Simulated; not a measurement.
Entries from a set of simulations; values are calculated unless marked as measured.

### LiCdCl3, from a guessed structure to a relaxed one

It takes space group P4mm (No. 99, tetragonal). The conventional cell has a = 4.767 Å, b = 4.767 Å, c = 6.188 Å, α = 90.00°, β = 90.00°, γ = 90.00°. Nearest to Cd lie 5 Cl at 2.36 to 2.62 Å. Nearest to Cl lie 2 Li at 2.51 Å and 2 Cd at 2.62 Å. Cl has 1 Cd at 2.36 Å nearest. Nearest to Li lie 4 Cl at 2.51 Å. Farther neighbours and most contacts between anions are not listed.

```
method               : DFT, PBEsol, plane-wave PAW, files of the set soft_1, scalar-relativistic, no spin, cell and ions relaxed at zero pressure; PAW set soft_1
program              : unnamed code
settings             : cutoff 420 eV, 5×5×5 k-mesh, Fermi-Dirac occupations, smearing width 0.05 eV, PAW set soft 1
cost                 : 1 run, 32 s in all on 4 threads of Intel Xeon 6975P-C (Granite Rapids), shared host (the runs of this entry)
space group, relaxed : P4mm
conventional cell    : a = 4.767, b = 4.767, c = 6.188 Å; α = 90.0°, β = 90.0°, γ = 90.0°
volume per atom      : 28.13 Å³ (guess 26.68)
```

LiCdCl3 relaxes to P4mm with a = 4.767, b = 4.767 and c = 6.188 Å. The guessed volume was 5 % too small.

[Logs are printed without paths, hosts, clocks, repeated set-up lines and the standing remarks that a program may print on its own settings, such as how far it seeks lower states.]

[Hosts, paths, dates, database ids (printed as entryN), source tags and the programs' standing remarks are cut or masked in the printed files.]
